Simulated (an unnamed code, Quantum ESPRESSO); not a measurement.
# Mode couplings of Ag (Fm-3m) in a second program

Wanted: phonons, linewidths and couplings of Ag (Fm-3m) from a second program.

Main program and level: the unnamed code and Quantum ESPRESSO 7.5; DFT PBE, scalar-relativistic, plane waves, PAW, in the first sound run; inputs show where later runs differ.

**1. The starting structure**

Symmetry: Fm-3m, No. 225, cubic system. Conventional cell: a = 4.085 Å, b = 4.085 Å, c = 4.085 Å, α = 90.00°, β = 90.00°, γ = 90.00°. Nearest to Ag lie 12 Ag at 2.89 Å.

As a file:

```cif
data_structure
_symmetry_space_group_name_H-M 'Fm-3m'
_symmetry_Int_Tables_number 225
_cell_length_a 4.0855
_cell_length_b 4.0855
_cell_length_c 4.0855
_cell_angle_alpha 90.000
_cell_angle_beta 90.000
_cell_angle_gamma 90.000
_cell_volume 68.19
loop_
_atom_site_label
_atom_site_type_symbol
_atom_site_symmetry_multiplicity
_atom_site_Wyckoff_symbol
_atom_site_fract_x
_atom_site_fract_y
_atom_site_fract_z
_atom_site_occupancy
Ag1 Ag 4 a 0.00000 0.00000 0.00000 1
```

**2. Relaxation**

Lattice constant and positions set the bands and the force constants, so the cell is relaxed first.

input.yaml reads:

```yaml
crystal:
  lattice:
    - [0.0, 2.04275, 2.04275]
    - [2.04275, 0.0, 2.04275]
    - [2.04275, 2.04275, 0.0]
  atoms:
    - { symbol: Ag, position: [0.0, 0.0, 0.0] }
kpoints:
  mp_grid: { grid: [12, 12, 12] }
hamiltonian:
  xc: pbe
scf:
  occupations: { method: gaussian, width: 0.1 }
output:
  forces: true
  stress: true
  eigenvalues: true
relax:
  adjacent_minimum: "off"
  f_tol: 0.005
  max_steps: 80
  cell: { stress_tol: 0.05 }
```

The run is started by

```sh
$ dft run input.yaml --threads 4 --pin off --max-ram 8192MiB --backend cpu --events-out ev --progress --plain --runs-dir out
```

Numbers of over 12 decimals in the logs are rounded to 6 here.

The program printed:

```text
[the first part of the log is left out]
  E_local      = -2267.586467  (includes V_loc(G=0)·N_el)
  E_nonlocal   = 80.072058
  E_hartree    = 1027.710335
  E_xc         = -184.710996
  E_vxc        = -234.679611  (∫ρ·V_xc dr)
  E_paw        = -3902.050920  (= ΣΔE_a)
  E_vpaw       = -411.581366  (= ΣTr[D̂ρ^β])
  E_aug_tail   = 0.000328  (compensation charges beyond the density's cutoff)
  E_ewald      = -2870.977887
  E_smearing   = -0.001678  (= −TS)
  E_closure    = 0.000000  (closes the sum)
  Σ components = -7590.549993   (vs F -7590.549993, Δ=0.00e0)
--- Forces (eV/Å), atoms counted from 1 ---
  atom   1  Ag    -0.00000000     0.00000000     0.00000000
  max |Σ_I F_I| component: 6.98e-32 eV/Å
--- Stress (GPa, compression-positive) ---
        0.001129       0.000000       0.000000
        0.000000       0.001129       0.000000
        0.000000       0.000000       0.001129
  P = ⅓ Tr σ = 0.0011 GPa (0.011 kbar)
--- Band table (eV; the first three rows and the last of 72) ---
  k-point 0: bands = ["-75.5220", "-38.9284", "-38.9284", "-38.9284", "8.8750", "11.6997", "11.6997", "11.6997", "12.6548", "12.6548", "32.1020", "35.4121", "35.4121", "35.4121"]
  k-point 1: bands = ["-75.5211", "-38.9375", "-38.9298", "-38.9298", "9.0828", "11.6567", "11.7539", "11.7539", "12.6358", "12.6358", "32.0534", "33.8794", "35.4712", "35.4712"]
  k-point 2: bands = ["-75.5186", "-38.9625", "-38.9336", "-38.9336", "9.6432", "11.6098", "11.8627", "11.8627", "12.6315", "12.6315", "30.2013", "32.9278", "35.5388", "35.5388"]
  k-point 71: bands = ["-75.5039", "-39.0193", "-39.0193", "-38.9815", "10.8905", "11.4546", "11.4546", "12.6673", "13.5834", "22.0929", "22.0929", "22.9760", "24.2441", "38.3765"]
--- Relaxed structure (4 steps of the walk, 4 accepted, 1 SCFs on fresh bases) ---
  F+E_penalty+E_count = -7590.54999318 eV   max|allowed force component| = 0.000e0 eV/Å   (the final SCF, on the basis selected at the relaxed cell)
  cell:  # Å, volume = 17.8779 Å³
    - [0, 2.075370, 2.075370]
    - [2.075370, 0, 2.075370]
    - [2.075370, 2.075370, 0]
  atoms:
    - { symbol: Ag, position: [0.0, 0.0, 0.0] }
```

It took 1.5 s on 4 threads of Intel Xeon Platinum 8488C (Sapphire Rapids), shared host; peak memory 0.35 GiB.

The steps of the relaxation:

```csv
step,energy less that of the first step (eV),largest force component (eV/Å),pressure (GPa),volume (Å³)
1,0.0000,0.0000,4.87,17.05
2,-0.0066,0.0000,-2.62,18.46
3,-0.0116,0.0000,-0.29,17.94
4,-0.0117,0.0000,0.02,17.88
5,-0.0120,0.0000,0.00,17.88
```

The log counts 1 steps on a newly chosen plane-wave basis, not all of them marked here; energy and pressure can jump at such steps.

```csv
"conventional cell, symmetrised",before,after,change
a (Å),4.085,4.151,+1.6 %
b (Å),4.085,4.151,+1.6 %
c (Å),4.085,4.151,+1.6 %
volume (Å³/atom),17.05,17.88,+4.9 %
```

Final coordinates:

```xyz
1
Lattice="0.0000 2.0754 2.0754 2.0754 0.0000 2.0754 2.0754 2.0754 0.0000" Properties=species:S:1:pos:R:3 pbc="T T T"
Ag    0.0000    0.0000    0.0000
```

This step gave:

| Item | Value |
| --- | --- |
| pressure | 0.001129 GPa |
| volume per atom | 17.88 Å³ |
| metallic on mesh | yes |
| gap on the k-mesh | 0 eV |

The largest force is now zero by symmetry and the largest stress component 0.0011 GPa.

**3. Second program, ground state**

ph.x needs a tightly converged ground state on the same k mesh; the cell is that of the step before.

This step: DFT PBE, scalar-relativistic, plane waves, GBRV ultrasoft pseudopotentials (Quantum ESPRESSO 7.5).

pw.in reads:

```
&control
   calculation = 'scf'
   prefix = 'x'
   outdir = './tmp'
   pseudo_dir = './pseudo'
   tprnfor = .true.
   tstress = .true.
/
&system
   ibrav = 0
   nat = 1
   ntyp = 1
   ecutwfc = 45.0
   ecutrho = 360.0
   occupations = 'smearing'
   smearing = 'fd'
   degauss = 0.00734986
   nbnd = 17
/
&electrons
   conv_thr = 1.0d-11
   mixing_beta = 0.5
/
ATOMIC_SPECIES
 Ag    107.8682  Ag.upf
CELL_PARAMETERS angstrom
     0.000000000    2.075369540    2.075369540
     2.075369540    0.000000000    2.075369540
     2.075369540    2.075369540    0.000000000
ATOMIC_POSITIONS crystal
 Ag     0.000000000   0.000000000   0.000000000
K_POINTS automatic
 12 12 12 0 0 0
```

The run is started by

```sh
$ OMP_NUM_THREADS=1 mpirun -n 4 pw.x -nk 4 -in pw.in > pw.x.log
```

The program printed:

```text
Program PWSCF v.7.5

     This program is part of the open-source Quantum ESPRESSO suite
     for quantum simulation of materials; please cite
         "P. Giannozzi et al., J. Phys.:Condens. Matter 21 395502 (2009);
         "P. Giannozzi et al., J. Phys.:Condens. Matter 29 465901 (2017);
         "P. Giannozzi et al., J. Chem. Phys. 152 154105 (2020);
     in publications or presentations arising from this work. More details at

     Message from routine setup:
     using ibrav=0 with symmetry is DISCOURAGED, use correct ibrav instead

     G-vector sticks info
     --------------------
     sticks:   dense  smooth     PW     G-vecs:    dense   smooth      PW
     Sum         757     379    121                13851     4957     941

     Using Slab Decomposition

     bravais-lattice index     =            0
     lattice parameter (alat)  =       5.5464  a.u.
     unit-cell volume          =     120.6460 (a.u.)^3
     number of atoms/cell      =            1
     number of atomic types    =            1
     number of electrons       =        19.00
     number of Kohn-Sham states=           17
     kinetic-energy cutoff     =      45.0000  Ry
     charge density cutoff     =     360.0000  Ry
     scf convergence threshold =      1.0E-11
     mixing beta               =       0.5000
     number of iterations used =            8  plain     mixing
     Exchange-correlation=  SLA  PW   PBX  PBC
                           (   1   4   3   4   0   0   0)

     celldm(1)=   5.546376  celldm(2)=   0.000000  celldm(3)=   0.000000
     celldm(4)=   0.000000  celldm(5)=   0.000000  celldm(6)=   0.000000

     crystal axes: (cart. coord. in units of alat)
               a(1) = (   0.000000   0.707107   0.707107 )
               a(2) = (   0.707107   0.000000   0.707107 )
               a(3) = (   0.707107   0.707107   0.000000 )

     reciprocal axes: (cart. coord. in units 2 pi/alat)
               b(1) = ( -0.707107  0.707107  0.707107 )
               b(2) = (  0.707107 -0.707107  0.707107 )
               b(3) = (  0.707107  0.707107 -0.707107 )

     PseudoPot. # 1 for Ag read from file:
     ./pseudo/Ag.upf
     Pseudo is Ultrasoft + core correction, Zval = 19.0
     Using radial grid of  887 points,  6 beta functions with:
                l(1) =   0
                l(2) =   0
                l(3) =   1
                l(4) =   1
                l(5) =   2
                l(6) =   2
     Q(r) pseudized with  6 coefficients,  rinner =    1.300   1.300   1.300
                                                       1.300   1.300

     atomic species   valence    mass     pseudopotential
     Ag               19.00   107.86820     Ag( 1.00)

     48 Sym. Ops., with inversion, found

   Cartesian axes

     site n.     atom                  positions (alat units)
         1        Ag     tau(   1) = (   0.0000000   0.0000000   0.0000000  )

     number of k points=    72  Fermi-Dirac smearing, width (Ry)=  0.0073
                       cart. coord. in units 2pi/alat
        k(    1) = (   0.0000000   0.0000000   0.0000000), wk =   0.0011574
        k(    2) = (   0.0589256   0.0589256  -0.0589256), wk =   0.0092593
        k(    3) = (   0.1178511   0.1178511  -0.1178511), wk =   0.0092593
        k(    4) = (   0.1767767   0.1767767  -0.1767767), wk =   0.0092593
        k(    5) = (   0.2357023   0.2357023  -0.2357023), wk =   0.0092593
        k(    6) = (   0.2946278   0.2946278  -0.2946278), wk =   0.0092593
        k(    7) = (  -0.3535534  -0.3535534   0.3535534), wk =   0.0046296
        k(    8) = (   0.1178511   0.0000000  -0.0000000), wk =   0.0069444
        k(    9) = (   0.1767767   0.0589256  -0.0589256), wk =   0.0277778
        k(   10) = (   0.2357023   0.1178511  -0.1178511), wk =   0.0277778
        k(   11) = (   0.2946278   0.1767767  -0.1767767), wk =   0.0277778
        k(   12) = (   0.3535534   0.2357023  -0.2357023), wk =   0.0277778
        k(   13) = (  -0.2946278  -0.4124790   0.4124790), wk =   0.0277778
        k(   14) = (  -0.2357023  -0.3535534   0.3535534), wk =   0.0277778
        k(   15) = (  -0.1767767  -0.2946278   0.2946278), wk =   0.0277778
        k(   16) = (  -0.1178511  -0.2357023   0.2357023), wk =   0.0277778
[...]
k(   65) = (  -0.2357023  -0.4714045   0.7071068), wk =   0.0277778
        k(   66) = (  -0.1767767  -0.4124790   0.6481812), wk =   0.0555556
        k(   67) = (  -0.1178511  -0.3535534   0.5892557), wk =   0.0277778
        k(   68) = (  -0.1178511  -0.4714045   0.7071068), wk =   0.0277778
        k(   69) = (  -0.0589256  -0.4124790   0.6481812), wk =   0.0555556
        k(   70) = (   0.0000000  -0.3535534   0.5892557), wk =   0.0277778
        k(   71) = (  -0.7071068   0.2357023   0.0000000), wk =   0.0138889
        k(   72) = (  -0.7071068   0.3535534   0.0000000), wk =   0.0069444

     Dense  grid:    13851 G-vectors     FFT dimensions: (  36,  36,  36)

     Smooth grid:     4957 G-vectors     FFT dimensions: (  24,  24,  24)

     Initial potential from superposition of free atoms

     starting charge      18.5000, renormalised to      19.0000
     Starting wfcs are   13 randomized atomic wfcs +    4 random wfcs

     Self-consistent Calculation

     iteration #  1     ecut=    45.00 Ry     beta= 0.50
     Davidson diagonalization with overlap
     ethr =  1.00E-02,  avg # of iterations =  5.2

     total energy              =    -295.19883886 Ry
     estimated scf accuracy    <       1.19202319 Ry

     iteration #  2     ecut=    45.00 Ry     beta= 0.50
     Davidson diagonalization with overlap
     ethr =  6.27E-03,  avg # of iterations =  2.0

     total energy              =    -295.57880979 Ry
     estimated scf accuracy    <       0.25532411 Ry

     iteration #  3     ecut=    45.00 Ry     beta= 0.50
     Davidson diagonalization with overlap
     ethr =  1.34E-03,  avg # of iterations =  2.0

     total energy              =    -295.62322556 Ry
     estimated scf accuracy    <       0.00131979 Ry

     iteration #  4     ecut=    45.00 Ry     beta= 0.50
     Davidson diagonalization with overlap
     ethr =  6.95E-06,  avg # of iterations =  3.2

     total energy              =    -295.62364516 Ry
     estimated scf accuracy    <       0.00023946 Ry

     iteration #  5     ecut=    45.00 Ry     beta= 0.50
     Davidson diagonalization with overlap
     ethr =  1.26E-06,  avg # of iterations =  2.0

     total energy              =    -295.62369083 Ry
     estimated scf accuracy    <       0.00000181 Ry

[...]
-75.5467 -38.9833 -38.9547 -38.9547   9.6509  11.6191  11.8718  11.8718
    12.6409  12.6409  30.3174  33.3126  35.7330  35.7330  38.9072  40.2502
    40.2502

          k = 0.1768 0.1768-0.1768 (   607 PWs)   bands (ev):

   -75.5433 -39.0175 -38.9597 -38.9597  10.2197  11.8953  11.8953  11.9543
    12.7820  12.7820  27.1372  32.9985  35.4206  35.4206  38.9351  39.3055
    39.3055

          k = 0.2357 0.2357-0.2357 (   613 PWs)   bands (ev):

   -75.5399 -39.0513 -38.9650 -38.9650  10.3358  11.8130  11.8130  13.0552
    13.0552  13.1552  24.0038  32.3973  34.7702  34.7702  38.6972  38.6972
    39.9041

          k = 0.2946 0.2946-0.2946 (   604 PWs)   bands (ev):

   -75.5374 -39.0756 -38.9687 -38.9687  10.2658  11.7247  11.7247  13.3023
    13.3023  14.8674  21.2115  31.8934  34.1225  34.1225  38.4643  38.4643
    40.9849

          k =-0.3536-0.3536 0.3536 (   610 PWs)   bands (ev):

   -75.5365 -39.0848 -38.9701 -38.9701  10.2273  11.6895  11.6895  13.3997
    13.3997  16.0444  19.6800  31.7073  33.8617  33.8617  38.4104  38.4104
    41.4430

          k = 0.1179 0.0000-0.0000 (   613 PWs)   bands (ev):

   -75.5489 -38.9584 -38.9530 -38.9530   9.1602  11.6052  11.8064  11.8064
    12.5634  12.7089  32.5676  34.7676  34.8945  34.8945  40.9520  40.9521
    41.2636

          k = 0.1768 0.0589-0.0589 (   604 PWs)   bands (ev):

[...]
41.2712

          k = 0.2357 0.1179-0.1179 (   605 PWs)   bands (ev):

[...]
40.7341

          k = 0.2946 0.1768-0.1768 (   608 PWs)   bands (ev):

[...]
40.5730

          k = 0.3536 0.2357-0.2357 (   608 PWs)   bands (ev):

[...]
41.5513

          k =-0.2946-0.4125 0.4125 (   612 PWs)   bands (ev):

[...]
42.3995

          k =-0.2357-0.3536 0.3536 (   611 PWs)   bands (ev):

[...]
42.4703

          k =-0.1768-0.2946 0.2946 (   610 PWs)   bands (ev):

[...]
42.1906

          k =-0.1179-0.2357 0.2357 (   611 PWs)   bands (ev):

[...]
42.1755

          k =-0.0589-0.1768 0.1768 (   606 PWs)   bands (ev):

[...]
k =-0.0000-0.1179 0.1179 (   606 PWs)   bands (ev):

[...]
k = 0.2357 0.0000-0.0000 (   597 PWs)   bands (ev):

[...]
k = 0.2946 0.0589-0.0589 (   609 PWs)   bands (ev):

[...]
k = 0.3536 0.1179-0.1179 (   608 PWs)   bands (ev):

[...]
k = 0.4125 0.1768-0.1768 (   615 PWs)   bands (ev):

[...]
k =-0.2357-0.4714 0.4714 (   614 PWs)   bands (ev):

[...]
k =-0.1768-0.4125 0.4125 (   612 PWs)   bands (ev):

[...]
k =-0.1179-0.3536 0.3536 (   614 PWs)   bands (ev):

[...]
k =-0.0589-0.2946 0.2946 (   611 PWs)   bands (ev):

[...]
k = 0.0000-0.2357 0.2357 (   616 PWs)   bands (ev):

[...]
k = 0.3536 0.0000 0.0000 (   592 PWs)   bands (ev):

[...]
k = 0.4125 0.0589-0.0589 (   613 PWs)   bands (ev):

[...]
k = 0.4714 0.1179-0.1179 (   611 PWs)   bands (ev):

[...]
k =-0.1768-0.5303 0.5303 (   616 PWs)   bands (ev):

[...]
k =-0.1179-0.4714 0.4714 (   615 PWs)   bands (ev):

[...]
k =-0.0589-0.4125 0.4125 (   616 PWs)   bands (ev):

[...]
k = 0.0000-0.3536 0.3536 (   616 PWs)   bands (ev):

[...]
k = 0.4714 0.0000-0.0000 (   624 PWs)   bands (ev):

[...]
k = 0.5303 0.0589-0.0589 (   617 PWs)   bands (ev):

[...]
k =-0.1179-0.5893 0.5893 (   623 PWs)   bands (ev):

[...]
k =-0.0589-0.5303 0.5303 (   620 PWs)   bands (ev):

[...]
k = 0.5893 0.0000-0.0000 (   620 PWs)   bands (ev):

[...]
k = 0.0000-0.5893 0.5893 (   620 PWs)   bands (ev):

[...]
k =-0.7071 0.0000 0.0000 (   636 PWs)   bands (ev):

[...]
k = 0.2357 0.1179 0.0000 (   599 PWs)   bands (ev):

[...]
k = 0.2946 0.1768-0.0589 (   608 PWs)   bands (ev):

[...]
k = 0.3536 0.2357-0.1179 (   615 PWs)   bands (ev):

[...]
k = 0.3536 0.1179 0.0000 (   609 PWs)   bands (ev):

[...]
k = 0.4125 0.1768-0.0589 (   615 PWs)   bands (ev):

[...]
k = 0.0000-0.2357 0.3536 (   616 PWs)   bands (ev):

[...]
k = 0.4714 0.1179-0.0000 (   614 PWs)   bands (ev):

[...]
k = 0.0000-0.3536 0.4714 (   622 PWs)   bands (ev):

[...]
k =-0.1179-0.5893 0.7071 (   619 PWs)   bands (ev):

[...]
k =-0.0589-0.5303 0.6482 (   622 PWs)   bands (ev):

[...]
k =-0.0000-0.4714 0.5893 (   616 PWs)   bands (ev):

[...]
k =-0.7071 0.1179-0.0000 (   620 PWs)   bands (ev):

[...]
k =-0.2357-0.4714 0.7071 (   624 PWs)   bands (ev):

[...]
44.7003

          k =-0.1768-0.4125 0.6482 (   622 PWs)   bands (ev):

[...]
45.4023

          k =-0.1179-0.3536 0.5893 (   620 PWs)   bands (ev):

[...]
44.6185

          k =-0.1179-0.4714 0.7071 (   615 PWs)   bands (ev):

[...]
47.4469

          k =-0.0589-0.4125 0.6482 (   619 PWs)   bands (ev):

   -75.5322 -39.0506 -39.0303 -38.9982  10.8742  11.1515  11.8210  12.7339
    13.5077  20.4472  22.0885  24.1143  25.4947  36.5919  39.4273  40.9421
    45.1657

          k = 0.0000-0.3536 0.5893 (   625 PWs)   bands (ev):

   -75.5325 -39.0449 -39.0360 -38.9946  11.0013  11.4291  11.4745  12.6680
    13.4144  19.8822  22.5414  23.7019  26.3899  36.8611  38.9431  42.1970
    44.3124

          k =-0.7071 0.2357 0.0000 (   618 PWs)   bands (ev):

   -75.5319 -39.0594 -39.0211 -39.0023  10.6783  10.8376  12.2842  12.8977
    13.5923  20.2009  22.8820  24.1263  24.8130  36.0449  37.5623  41.9412
    46.7283

          k =-0.7071 0.3536 0.0000 (   616 PWs)   bands (ev):

   -75.5319 -39.0402 -39.0402 -39.0024  10.8997  11.4639  11.4639  12.6776
    13.5926  22.1122  22.1122  23.0132  24.2646  38.7992  38.7992  40.1355
    43.8680

     the Fermi energy is    16.2691 ev

!    total energy              =    -295.62369076 Ry
     estimated scf accuracy    <          5.3E-13 Ry
     smearing contrib. (-TS)   =      -0.00078414 Ry
     internal energy E=F+TS    =    -295.62290662 Ry

     The total energy is F=E-TS. E is the sum of the following terms:
     one-electron contribution =    -129.50131330 Ry
     hartree contribution      =      73.86660041 Ry
     xc contribution           =     -28.97521109 Ry
     ewald contribution        =    -211.01298264 Ry

     convergence has been achieved in   9 iterations

     Forces acting on atoms (cartesian axes, Ry/au):

     atom    1 type  1   force =     0.00000000    0.00000000    0.00000000

     Total force =     0.000000     Total SCF correction =     0.000000

     Computing stress (Cartesian axis) and pressure

          total   stress  (Ry/bohr**3)                   (kbar)     P=      -10.41
  -0.00007078  -0.00000000   0.00000000          -10.41       -0.00        0.00
   0.00000000  -0.00007078   0.00000000            0.00      -10.41        0.00
   0.00000000   0.00000000  -0.00007078            0.00        0.00      -10.41

     Writing all to output data dir ./tmp/x.save/ :
     XML data file, charge density, pseudopotentials, collected wavefunctions

   JOB DONE.
```

This step gave:

| Quantity | Value |
| --- | --- |
| pressure | -1.041 GPa |

With these potentials, mesh and smearing the cell is at -1.0 GPa.

(Part 1 of 4 ends here.)

[Logs are printed without paths, hosts, clocks, repeated set-up lines and the standing remarks that a program may print on its own settings, such as how far it seeks lower states.]

[Hosts, paths, dates, database ids (printed as entryN), source tags and the programs' standing remarks are cut or masked in the printed files.]
